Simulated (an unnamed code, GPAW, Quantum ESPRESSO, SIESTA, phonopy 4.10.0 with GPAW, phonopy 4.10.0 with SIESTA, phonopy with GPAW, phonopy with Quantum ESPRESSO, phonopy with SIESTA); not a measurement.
# Sr3Mo (Pm-3m): frozen phonons in the unit cell, part 2 of 2

Wanted: relaxed cell and Γ modes of Sr3Mo (Pm-3m), from more than one program.

Quantum ESPRESSO 7.5; DFT PBE, plane waves, GBRV ultrasoft pseudopotentials (first level; the others are named where they enter).

So far, highest optical zone-centre mode (no LO-TO term) (cm⁻¹): step 5 (from forces to phonons, Quantum ESPRESSO PBE (own cell)) 142.

The structure was built from a prototype and need not be the compound's stable phase.

## 8. Force constants by phonopy, GPAW PBE (own cell)

Level of this step: DFT PBE, scalar-relativistic, plane waves, GPAW PAW setups (phonopy 4.10.0 with GPAW).

The input, phonons.py:

```python
import numpy as np
import phonopy

ph = phonopy.load('phonopy_disp.yaml', produce_fc=False, is_nac=False)
f = np.load('forces.npy')
ph.forces = f - f.mean(axis=1, keepdims=True)
ph.produce_force_constants()
ph.symmetrize_force_constants()
ph.run_qpoints([[0, 0, 0]])
print('THz', np.round(ph.qpoints.frequencies[0], 3))
ph.set_irreps([0, 0, 0], degeneracy_tolerance=0.05)
ph.show_irreps()
```

Run with:

```bash
$ python phonons.py
```

Log:

```text
THz [-0.    -0.     0.     2.11   2.11   2.11   2.434  2.434  2.434  4.247
  4.247  4.247]

-------------------------------
  Irreducible representations
-------------------------------
q-point: [0. 0. 0.]
Point group: m-3m
Point group at q-point: m-3m

Original rotation matrices:

     1         2         3         4         5         6
 --------  --------  --------  --------  --------  --------
  1  0  0  -1  0  0   0 -1  0   0  1  0  -1  0  0   1  0  0
  0  1  0   0 -1  0   1  0  0  -1  0  0   0 -1  0   0  1  0
  0  0  1   0  0 -1   0  0  1   0  0 -1   0  0  1   0  0 -1

     7         8         9        10        11        12
 --------  --------  --------  --------  --------  --------
  0  1  0   0 -1  0   1  0  0  -1  0  0   0 -1  0   0  1  0
 -1  0  0   1  0  0   0 -1  0   0  1  0  -1  0  0   1  0  0
  0  0  1   0  0 -1   0  0 -1   0  0  1   0  0 -1   0  0  1

    13        14        15        16        17        18
 --------  --------  --------  --------  --------  --------
 -1  0  0   1  0  0   0  1  0   0 -1  0   0  0  1   0  0 -1
  0  1  0   0 -1  0   1  0  0  -1  0  0   1  0  0  -1  0  0
  0  0 -1   0  0  1   0  0 -1   0  0  1   0  1  0   0 -1  0

    19        20        21        22        23        24
 --------  --------  --------  --------  --------  --------
  0  0  1   0  0 -1   0  0  1   0  0 -1   0  0  1   0  0 -1
  0 -1  0   0  1  0  -1  0  0   1  0  0   0  1  0   0 -1  0
  1  0  0  -1  0  0   0 -1  0   0  1  0  -1  0  0   1  0  0

    25        26        27        28        29        30
 --------  --------  --------  --------  --------  --------
  0  0 -1   0  0  1   0  0 -1   0  0  1   0  0 -1   0  0  1
  1  0  0  -1  0  0   0 -1  0   0  1  0  -1  0  0   1  0  0
  0 -1  0   0  1  0  -1  0  0   1  0  0   0  1  0   0 -1  0

    31        32        33        34        35        36
 --------  --------  --------  --------  --------  --------
  0  0 -1   0  0  1   0  1  0   0 -1  0   1  0  0  -1  0  0
[...]
37        38        39        40        41        42
 --------  --------  --------  --------  --------  --------
[...]
43        44        45        46        47        48
 --------  --------  --------  --------  --------  --------
[...]
Transformation matrix:

 1.000  0.000  0.000
 0.000  1.000  0.000
 0.000  0.000  1.000

Rotation matrices after transformation matrix:

     E         i        C4        S4       C4^2       sgh
 --------  --------  --------  --------  --------  --------
[...]
C4        S4       C4^2       sgh       C2        sgd
 --------  --------  --------  --------  --------  --------
[...]
C4^2       sgh       C2        sgd       C3        S6
 --------  --------  --------  --------  --------  --------
[...]
C2        sgd       C3        S6        C4        S4
 --------  --------  --------  --------  --------  --------
[...]
C3        S6        C2        sgd       C3        S6
 --------  --------  --------  --------  --------  --------
[...]
C4        S4        C3        S6        C4        S4
 --------  --------  --------  --------  --------  --------
[...]
0  1  0   0 -1  0   0  0  1   0  0 -1   0  0  1   0  0 -1
  1  0  0  -1  0  0   1  0  0  -1  0  0   0 -1  0   0  1  0

    C3        S6        C2        sgd       C3        S6
 --------  --------  --------  --------  --------  --------
  0 -1  0   0  1  0  -1  0  0   1  0  0   0 -1  0   0  1  0
  0  0  1   0  0 -1   0  0  1   0  0 -1   0  0 -1   0  0  1
 -1  0  0   1  0  0   0  1  0   0 -1  0   1  0  0  -1  0  0

    C2        sgd       C3        S6        C4        S4
 --------  --------  --------  --------  --------  --------
 -1  0  0   1  0  0   0  1  0   0 -1  0   1  0  0  -1  0  0
  0  0 -1   0  0  1   0  0 -1   0  0  1   0  0 -1   0  0  1
  0 -1  0   0  1  0  -1  0  0   1  0  0   0  1  0   0 -1  0

Character table:

  1 (  -0.000): T1u
    ( 3,   0.0) ( 3, 180.0) ( 1,   0.0) ( 1, 180.0) ( 1, 180.0) ( 1,   0.0)
    ( 1,   0.0) ( 1, 180.0) ( 1, 180.0) ( 1,   0.0) ( 1, 180.0) ( 1,   0.0)
    ( 1, 180.0) ( 1,   0.0) ( 1, 180.0) ( 1,   0.0) ( 0,   0.0) ( 0,   0.0)
    ( 1, 180.0) ( 1,   0.0) ( 0,   0.0) ( 0,   0.0) ( 1,   0.0) ( 1, 180.0)
    ( 0,   0.0) ( 0,   0.0) ( 1, 180.0) ( 1,   0.0) ( 0,   0.0) ( 0,   0.0)
    ( 1,   0.0) ( 1, 180.0) ( 0,   0.0) ( 0,   0.0) ( 1,   0.0) ( 1, 180.0)
    ( 0,   0.0) ( 0,   0.0) ( 1, 180.0) ( 1,   0.0) ( 0,   0.0) ( 0,   0.0)
    ( 1, 180.0) ( 1,   0.0) ( 0,   0.0) ( 0,   0.0) ( 1,   0.0) ( 1, 180.0)

  4 (   2.110): T1u
    ( 3,   0.0) ( 3, 180.0) ( 1,   0.0) ( 1, 180.0) ( 1, 180.0) ( 1,   0.0)
    ( 1,   0.0) ( 1, 180.0) ( 1, 180.0) ( 1,   0.0) ( 1, 180.0) ( 1,   0.0)
    ( 1, 180.0) ( 1,   0.0) ( 1, 180.0) ( 1,   0.0) ( 0,   0.0) ( 0,   0.0)
    ( 1, 180.0) ( 1,   0.0) ( 0,   0.0) ( 0,   0.0) ( 1,   0.0) ( 1, 180.0)
    ( 0,   0.0) ( 0,   0.0) ( 1, 180.0) ( 1,   0.0) ( 0,   0.0) ( 0,   0.0)
    ( 1,   0.0) ( 1, 180.0) ( 0,   0.0) ( 0,   0.0) ( 1,   0.0) ( 1, 180.0)
    ( 0,   0.0) ( 0,   0.0) ( 1, 180.0) ( 1,   0.0) ( 0,   0.0) ( 0,   0.0)
    ( 1, 180.0) ( 1,   0.0) ( 0,   0.0) ( 0,   0.0) ( 1,   0.0) ( 1, 180.0)

  7 (   2.434): T2u
[...]
10 (   4.247): T1u
    ( 3,   0.0) ( 3, 180.0) ( 1,   0.0) ( 1, 180.0) ( 1, 180.0) ( 1,   0.0)
    ( 1,   0.0) ( 1, 180.0) ( 1, 180.0) ( 1,   0.0) ( 1, 180.0) ( 1,   0.0)
    ( 1, 180.0) ( 1,   0.0) ( 1, 180.0) ( 1,   0.0) ( 0,   0.0) ( 0,   0.0)
    ( 1, 180.0) ( 1,   0.0) ( 0,   0.0) ( 0,   0.0) ( 1,   0.0) ( 1, 180.0)
    ( 0,   0.0) ( 0,   0.0) ( 1, 180.0) ( 1,   0.0) ( 0,   0.0) ( 0,   0.0)
    ( 1,   0.0) ( 1, 180.0) ( 0,   0.0) ( 0,   0.0) ( 1,   0.0) ( 1, 180.0)
    ( 0,   0.0) ( 0,   0.0) ( 1, 180.0) ( 1,   0.0) ( 0,   0.0) ( 0,   0.0)
    ( 1, 180.0) ( 1,   0.0) ( 0,   0.0) ( 0,   0.0) ( 1,   0.0) ( 1, 180.0)
```

Numbers from this step:

- highest optical zone-centre mode (no LO-TO term): 141.7 cm⁻¹
- lowest optical zone-centre mode: 70.38 cm⁻¹

No LO-TO term; unit eigenvectors of the mass-weighted matrix. The modes at Γ (shares of kinetic energy by element, %):

```csv
mode,frequency (cm⁻¹),symmetry,Mo %,Sr %
1,0.0,T1u,27,73
2,0.0,T1u,27,73
3,0.0,T1u,27,73
4,70.4,T1u,73,27
5,70.4,T1u,73,27
6,70.4,T1u,73,27
7,81.2,T2u,0,100
8,81.2,T2u,0,100
9,81.2,T2u,0,100
10,141.7,T1u,0,100
11,141.7,T1u,0,100
12,141.7,T1u,0,100
```

The highest optical mode goes from 141.9 cm⁻¹ in the first level to 141.7 cm⁻¹, in a cell 1.1 % larger.

## 9. The two compared: Quantum ESPRESSO PBE GBRV ultrasoft 40 (own cell) and GPAW PBE 600 (own cell)

Modes are matched by rank at each shared wavevector, so modes of unlike symmetry can be paired where their order differs.

Worked out from the results:

```
root-mean-square difference : 0.7 cm⁻¹
largest difference          : 1.16 cm⁻¹
```

Mode numbers are those of the first run; the acoustic modes at Γ are left out. Frequencies side by side, by row:

```csv
q (reciprocal lattice),mode,Quantum ESPRESSO PBE GBRV ultrasoft 40 (own cell) (cm⁻¹),GPAW PBE 600 (own cell) (cm⁻¹)
0 0 0,4,71.54,70.38
0 0 0,5,71.54,70.38
0 0 0,6,71.54,70.38
0 0 0,7,81.44,81.19
0 0 0,8,81.44,81.19
0 0 0,9,81.44,81.19
0 0 0,10,141.9,141.7
0 0 0,11,141.9,141.7
0 0 0,12,141.9,141.7
```

The largest difference on the solved modes is 1.16 cm⁻¹, 0.82 % of the first level's highest frequency.

## 10. Relaxing the cell, SIESTA PBE TZP

A level has its own equilibrium cell, which is sought here; levels that aren't relaxed below take the first one's cell. Strictly confined atomic orbitals (TZP) keep the basis small; forces then carry an error of the basis and a ripple from the real-space grid.

This step: DFT PBE, numerical atomic orbitals (TZP), PseudoDojo norm-conserving pseudopotentials converted to PSML (SIESTA 5.4.2).

The input, relax.py:

```python
import os
import numpy as np
from ase.io import read, write
from ase.units import Rydberg
from ase.calculators.siesta import Siesta
from ase.calculators.siesta.parameters import Species
from ase.constraints import FixSymmetry
from ase.optimize import BFGS
from ase.filters import FrechetCellFilter

def calculator(label):
    return Siesta(label='siesta', directory=label, command='mpirun -n 4 siesta < PREFIX.fdf > PREFIX.out', xc='PBE', basis_set='TZP',
                  energy_shift=0.005 * Rydberg, mesh_cutoff=800 * Rydberg, spin='non-polarized', pseudo_path=os.path.abspath('pseudo'), symlink_pseudos=True,
                  species=[Species(symbol=e, basis_set='TZP', pseudopotential=e + '.psml') for e in ['Mo', 'Sr']],
                  fdf_arguments={'kgrid.MonkhorstPack': ['8 0 0 0.0', '0 8 0 0.0', '0 0 8 0.0'], 'SCF.DM.Tolerance': 1e-6, 'MaxSCFIterations': 200, 'SCF.MustConverge': True,
                                 'ElectronicTemperature': '0.1 eV', 'SCF.Mixer.Weight': 0.2, 'SCF.Mixer.History': 8, 'Diag.ParallelOverK': True,
                                 'Grid.CellSampling': ['0.5 0.5 0.0', '0.5 0.0 0.5', '0.0 0.5 0.5']})

atoms = read('POSCAR')
atoms.set_constraint(FixSymmetry(atoms, symprec=1e-3))
atoms.calc = calculator('relax')
opt = BFGS(FrechetCellFilter(atoms), trajectory='relax.traj')
if not opt.run(fmax=0.002, steps=80):
    raise RuntimeError('relaxation not converged')
print('cell', atoms.cell.cellpar().round(4), 'volume per atom', round(atoms.get_volume() / len(atoms), 4))
```

The input, POSCAR:

```
Mo Sr
 1.0000000000000000
     5.2160595000000027    0.0000000000000000    0.0000000000000000
     0.0000000000000000    5.2160595000000027    0.0000000000000000
     0.0000000000000000    0.0000000000000000    5.2160595000000027
 Mo  Sr 
   1   3
Direct
  0.0000000000000000  0.0000000000000000  0.0000000000000000
  0.0000000000000000  0.5000000000000000  0.5000000000000000
  0.5000000000000000  0.0000000000000000  0.5000000000000000
  0.5000000000000000  0.5000000000000000  0.0000000000000000
```

Run with:

```bash
$ python relax.py
```

Log:

```text
[clock times left out]
Step          Energy          fmax
BFGS:    0    -4697.295090        1.865419
BFGS:    1    -4697.438169        1.715396
BFGS:    2    -4698.130000        0.609565
BFGS:    3    -4698.241837        0.080745
BFGS:    4    -4698.244032        0.007666
BFGS:    5    -4698.244050        0.000136
cell [ 5.7009  5.7009  5.7009 90.     90.     90.    ] volume per atom 46.319
```

Step by step:

```csv
step,energy less that of the first step (eV),volume (Å³)
1,0.0000,141.91
2,-0.1431,144.78
3,-0.8349,168.21
4,-0.9467,182.71
5,-0.9489,185.03
6,-0.9490,185.28
```

```csv
"conventional cell, symmetrised",before,after,change
a (Å),5.216,5.701,+9.3 %
b (Å),5.216,5.701,+9.3 %
c (Å),5.216,5.701,+9.3 %
volume (Å³/atom),35.48,46.32,+30.6 %
```

The relaxed structure:

```
Mo Sr
1.0
     5.70085    0.00000    0.00000
     0.00000    5.70085    0.00000
     0.00000    0.00000    5.70085
Mo Sr
1 3
Direct
  0.00000 0.00000 0.00000
  0.00000 0.50000 0.50000
  0.50000 0.00000 0.50000
  0.50000 0.50000 0.00000
```

Numbers from this step:

* volume per atom: 46.32 Å³

Its volume is 30.6 % above that of the first level, more than one functional should allow: the basis or the potentials of one of the two are at fault.

## 11. Forces on displaced atoms, SIESTA PBE TZP (own cell)

The input, forces.py:

```python
import os
import numpy as np
from ase.io import read, write
from ase.units import Rydberg
from ase.calculators.siesta import Siesta
from ase.calculators.siesta.parameters import Species
from glob import glob

def calculator(label):
    return Siesta(label='siesta', directory=label, command='mpirun -n 4 siesta < PREFIX.fdf > PREFIX.out', xc='PBE', basis_set='TZP',
                  energy_shift=0.005 * Rydberg, mesh_cutoff=800 * Rydberg, spin='non-polarized', pseudo_path=os.path.abspath('pseudo'), symlink_pseudos=True,
                  species=[Species(symbol=e, basis_set='TZP', pseudopotential=e + '.psml') for e in ['Mo', 'Sr']],
                  fdf_arguments={'kgrid.MonkhorstPack': ['8 0 0 0.0', '0 8 0 0.0', '0 0 8 0.0'], 'SCF.DM.Tolerance': 1e-6, 'MaxSCFIterations': 200, 'SCF.MustConverge': True,
                                 'ElectronicTemperature': '0.1 eV', 'SCF.Mixer.Weight': 0.2, 'SCF.Mixer.History': 8, 'Diag.ParallelOverK': True,
                                 'Grid.CellSampling': ['0.5 0.5 0.0', '0.5 0.0 0.5', '0.0 0.5 0.5']})

forces = []
for name in sorted(glob('POSCAR-*')):
    atoms = read(name, format='vasp')
    atoms.calc = calculator(name.replace('POSCAR', 'disp'))
    forces.append(atoms.get_forces())
    print(name, 'energy', round(atoms.get_potential_energy(), 6), 'eV  largest force', round(float(abs(forces[-1]).max()), 5), 'eV/A', flush=True)
np.save('forces.npy', np.array(forces))
```

The input, POSCAR:

```
Mo Sr
 1.0000000000000000
     5.7008518000000006    0.0000000000000000    0.0000000000000000
     0.0000000000000000    5.7008518000000006    0.0000000000000000
     0.0000000000000000    0.0000000000000000    5.7008518000000006
 Mo  Sr 
   1   3
Direct
  0.0000000000000000  0.0000000000000000  0.0000000000000000
  0.0000000000000000  0.5000000000000000  0.5000000000000000
  0.5000000000000000  0.0000000000000000  0.5000000000000000
  0.5000000000000000  0.5000000000000000  0.0000000000000000
```

The input, displace.py:

```python
import phonopy
from phonopy.interface.calculator import read_crystal_structure, write_supercells_with_displacements

cell, info = read_crystal_structure('POSCAR', interface_mode='vasp')
ph = phonopy.Phonopy(cell, supercell_matrix=[1, 1, 1], primitive_matrix='P')
ph.generate_displacements(distance=0.03)
write_supercells_with_displacements('vasp', ph.supercell, ph.supercells_with_displacements)
ph.save('phonopy_disp.yaml')
print(len(ph.supercells_with_displacements), 'displaced supercells of', len(ph.supercell), 'atoms')
```

Run with:

```bash
$ python displace.py
$ python forces.py
```

Log:

```text
POSCAR-001 energy -4697.879754 eV  largest force 0.03444 eV/A
POSCAR-002 energy -4697.878703 eV  largest force 0.10217 eV/A
```

Worked out from the results:

```yaml
net_force_left_over_by_displaced_cell: 3.00e-5, 4.00e-5 eV/Å
```

The largest force components lie between 0.034 and 0.10 eV/Å.

## 12. From forces to phonons, SIESTA PBE TZP (own cell)

phonons.py is that of step 8.

Run with:

```bash
$ python phonons.py
```

Log:

```text
THz [-0.    -0.     0.     1.996  1.996  1.996  2.271  2.271  2.271  4.399
  4.399  4.399]

-------------------------------
  Irreducible representations
-------------------------------
q-point: [0. 0. 0.]
Point group: m-3m
Point group at q-point: m-3m

Original rotation matrices:

     1         2         3         4         5         6
 --------  --------  --------  --------  --------  --------
  1  0  0  -1  0  0   0 -1  0   0  1  0  -1  0  0   1  0  0
  0  1  0   0 -1  0   1  0  0  -1  0  0   0 -1  0   0  1  0
  0  0  1   0  0 -1   0  0  1   0  0 -1   0  0  1   0  0 -1

     7         8         9        10        11        12
 --------  --------  --------  --------  --------  --------
[...]
13        14        15        16        17        18
 --------  --------  --------  --------  --------  --------
[...]
37        38        39        40        41        42
[...]
43        44        45        46        47        48
[...]
Transformation matrix:

 1.000  0.000  0.000
 0.000  1.000  0.000
 0.000  0.000  1.000
[...]
C4^2       sgh       C2        sgd       C3        S6
[...]
C2        sgd       C3        S6        C4        S4
[...]
C3        S6        C2        sgd       C3        S6
[...]
C4        S4        C3        S6        C4        S4
[...]
C3        S6        C2        sgd       C3        S6
 --------  --------  --------  --------  --------  --------
[...]
C2        sgd       C3        S6        C4        S4
 --------  --------  --------  --------  --------  --------
[...]
0  0 -1   0  0  1   0  0 -1   0  0  1   0  0 -1   0  0  1
  0 -1  0   0  1  0  -1  0  0   1  0  0   0  1  0   0 -1  0

Character table:

  1 (  -0.000): T1u
    ( 3,   0.0) ( 3, 180.0) ( 1,   0.0) ( 1, 180.0) ( 1, 180.0) ( 1,   0.0)
    ( 1,   0.0) ( 1, 180.0) ( 1, 180.0) ( 1,   0.0) ( 1, 180.0) ( 1,   0.0)
    ( 1, 180.0) ( 1,   0.0) ( 1, 180.0) ( 1,   0.0) ( 0,   0.0) ( 0,   0.0)
[...]
4 (   1.996): T1u
[...]
7 (   2.271): T2u
[...]
10 (   4.399): T1u
[...]
( 0,   0.0) ( 0,   0.0) ( 1, 180.0) ( 1,   0.0) ( 0,   0.0) ( 0,   0.0)
    ( 1, 180.0) ( 1,   0.0) ( 0,   0.0) ( 0,   0.0) ( 1,   0.0) ( 1, 180.0)
```

Worked out from the results:

```
highest optical zone-centre mode (no LO-TO term) : 146.7 cm⁻¹
lowest optical zone-centre mode                  : 66.57 cm⁻¹
```

No LO-TO term; unit eigenvectors of the mass-weighted matrix. Modes at Γ, with each element's share of the kinetic energy:

```csv
mode,frequency (cm⁻¹),symmetry,Mo %,Sr %
1,0.0,T1u,27,73
2,0.0,T1u,27,73
3,0.0,T1u,27,73
4,66.6,T1u,73,27
5,66.6,T1u,73,27
6,66.6,T1u,73,27
7,75.8,T2u,0,100
8,75.8,T2u,0,100
9,75.8,T2u,0,100
10,146.7,T1u,0,100
11,146.7,T1u,0,100
12,146.7,T1u,0,100
```

The highest optical mode goes from 142 cm⁻¹ in the first level to 147 cm⁻¹, in a cell 30.6 % larger.

## 13. Side by side: Quantum ESPRESSO PBE GBRV ultrasoft 40 (own cell) and SIESTA PBE TZP (own cell)

Numbers from this step:

| Property | Result |
| --- | --- |
| root-mean-square difference | 5.18 cm⁻¹ |
| largest difference | 5.68 cm⁻¹ |

Optical modes, paired by symmetry label. Frequencies side by side, by row:

```csv
q (reciprocal lattice),mode,Quantum ESPRESSO PBE GBRV ultrasoft 40 (own cell) (cm⁻¹),SIESTA PBE TZP (own cell) (cm⁻¹)
0 0 0,4,71.54,66.57
0 0 0,5,71.54,66.57
0 0 0,6,71.54,66.57
0 0 0,7,81.44,75.76
0 0 0,8,81.44,75.76
0 0 0,9,81.44,75.76
0 0 0,10,141.9,146.7
0 0 0,11,141.9,146.7
0 0 0,12,141.9,146.7
```

The largest difference on the solved modes is 5.7 cm⁻¹, 4.0 % of the first level's highest frequency, on a mode that goes from 81 to 76 cm⁻¹.

## 14. All levels side by side

Results are set side by side.

Optical modes at the zone centre, no LO-TO term. Levels:

```csv
level,volume (Å³/atom),highest (cm⁻¹),median (cm⁻¹),lowest optical (cm⁻¹),imaginary modes
Quantum ESPRESSO PBE GBRV ultrasoft 40 (own cell),35.48,141.9,81.4,71.5,0
GPAW PBE 600 (own cell),35.86,141.7,81.2,70.4,0
SIESTA PBE TZP (own cell),46.32,146.7,75.8,66.6,0
```

The highest mode spans 141.7 to 146.7 cm⁻¹ over the rows.

## 15. Results

| Property | Result |
| --- | --- |
| space group after relaxation | Pm-3m |
| highest and lowest optical mode, Quantum ESPRESSO PBE GBRV ultrasoft 40 (own cell) | 142 and 72 cm⁻¹ |
| highest and lowest optical mode, GPAW PBE 600 (own cell) | 142 and 70 cm⁻¹ |
| highest and lowest optical mode, SIESTA PBE TZP (own cell) | 147 and 67 cm⁻¹ |
| highest optical zone-centre mode (no LO-TO term) (first level) | 141.9 cm⁻¹ |

**Reading.** With Quantum ESPRESSO PBE the optical modes of Sr3Mo at the zone centre run from 72 to 142 cm⁻¹, so it is stable at Γ. Each in its own relaxed cell, GPAW PBE 600 misses Quantum ESPRESSO PBE GBRV ultrasoft 40 by 0.49 %, and SIESTA PBE TZP, the farthest, misses it by 3.7 % of its highest frequency (root mean square). GPAW PBE 600 (own cell) and SIESTA PBE TZP (own cell) stand 3.4 % apart by the same measure. The cell of SIESTA PBE TZP differs by 30.6 % in volume, so its closeness in frequency holds a cancellation. Where modes are paired by rank, a crossing of modes can hide larger changes than these shares show. No row of the table has an imaginary mode at the zone centre; other wavevectors were not solved. These are harmonic frequencies at zero temperature: anharmonic shifts and linewidths and thermal expansion are left out. In a metal the frequencies hang on the k mesh and the smearing, most of all near Kohn anomalies. The structure is a hypothetical one, built on a prototype. The electrons are smeared by 0.1 eV in the forces, which acts like an electron temperature; in a metal or semimetal, modes can move by several per cent with it and with the k mesh.

[Host names and launcher messages were left out of these logs when they were recorded.]

[Logs are printed without paths, hosts, clocks, repeated set-up lines and the standing remarks that a program may print on its own settings, such as how far it seeks lower states.]

[Hosts, paths, dates, database ids (printed as entryN), source tags and the programs' standing remarks are cut or masked in the printed files.]
